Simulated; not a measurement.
Computed results, one entry a study.

**Simulated STM of Fe(110)-(rectangular two-atom cell)-Br, longbridge site**

The cell holds 9 atoms: 8 Fe and 1 Br. Its edges and angles: a = 4.059 Å, b = 2.870 Å, c = 25.220 Å, α = 90.0°, β = 90.0°, γ = 90.0°. Vacuum lies along c.

```xyz
9
Lattice="4.0588 0.0000 0.0000 0.0000 2.8700 0.0000 0.0000 0.0000 25.2201" Properties=species:S:1:pos:R:3
Fe    0.0000    0.0000    8.5000
Fe    2.0294    1.4350    8.5000
Fe    0.0000    1.4350   10.5294
Fe    2.0294    0.0000   10.5294
Fe    0.0000    0.0000   12.5252
Fe    2.0294    1.4350   12.5416
Fe    0.0000    1.4350   14.4957
Fe    2.0294    0.0000   14.5543
Br    0.0000    0.0000   16.4981
```

- method: plane-wave DFT, PBE, built-in PAW; Tersoff-Hamann images (and 3 further levels or steps)
- program: unnamed code
- settings of one run: cutoff 420 eV, 16×20×1 k-mesh, Fermi-Dirac occupations, smearing width 0.05 eV, collinear spin, surface Fe(110)-(rectangular two-atom cell)-Br, longbridge site, biases (-0.2, -0.7, -1.5, 0.2, 0.7, 1.5) V, heights (3, 4.5) Å, starting moments 2.5 2.5 2.5 2.5 2.5 2.5 2.5 2.5 0 μB
- cost: 6 runs, 39 min in all on 8 threads of Arm Neoverse N1, shared host (the runs of this entry)
- notes: The run is spin-polarised, with a total moment of 20.26 μB a cell (absolute 21.16). The program’s warnings: moment headroom below auto, published levels not confirmed and xc potential rough in thin density. The in-plane cell was held at the value typed in, not relaxed. Spin-orbit coupling is left out.
- work function: 4.19 eV
- filled states, sample bias -0.2 V, setpoint the mean density at 3 Å: corrugation 0.47 Å, highest over Br
- filled states, sample bias -0.2 V, setpoint the mean density at 4.5 Å: corrugation 0.17 Å, highest over Br
- filled states, sample bias -0.7 V, setpoint the mean density at 3 Å: corrugation 0.50 Å, highest over Br
- filled states, sample bias -0.7 V, setpoint the mean density at 4.5 Å: corrugation 0.19 Å, highest over Br
- filled states, sample bias -1.5 V, setpoint the mean density at 3 Å: corrugation 0.44 Å, highest over Br
- filled states, sample bias -1.5 V, setpoint the mean density at 4.5 Å: corrugation 0.17 Å, highest over Br
- empty states, sample bias +0.2 V, setpoint the mean density at 3 Å: corrugation 0.45 Å, highest over Br
- empty states, sample bias +0.2 V, setpoint the mean density at 4.5 Å: corrugation 0.16 Å, highest over Br
- empty states, sample bias +0.7 V, setpoint the mean density at 3 Å: corrugation 0.45 Å, highest over Br
- empty states, sample bias +0.7 V, setpoint the mean density at 4.5 Å: corrugation 0.18 Å, highest over Br
- empty states, sample bias +1.5 V, setpoint the mean density at 3 Å: corrugation 0.37 Å, highest over Br
- empty states, sample bias +1.5 V, setpoint the mean density at 4.5 Å: corrugation 0.11 Å, highest over Br

The bright spots lie over Br in the filled states and over Br in the empty states, with corrugations from 0.11 to 0.50 Å. Between 3 and 5 Å the density falls as exp(−2κz) with κ from 1.06 to 1.26 Å⁻¹, so the current drops by a factor of 8.4 to 13 per ångström.

[Logs are printed without paths, hosts, clocks, repeated set-up lines and the standing remarks that a program may print on its own settings, such as how far it seeks lower states.]

[Hosts, paths, dates, database ids (printed as entryN), source tags and the programs' standing remarks are cut or masked in the printed files.]
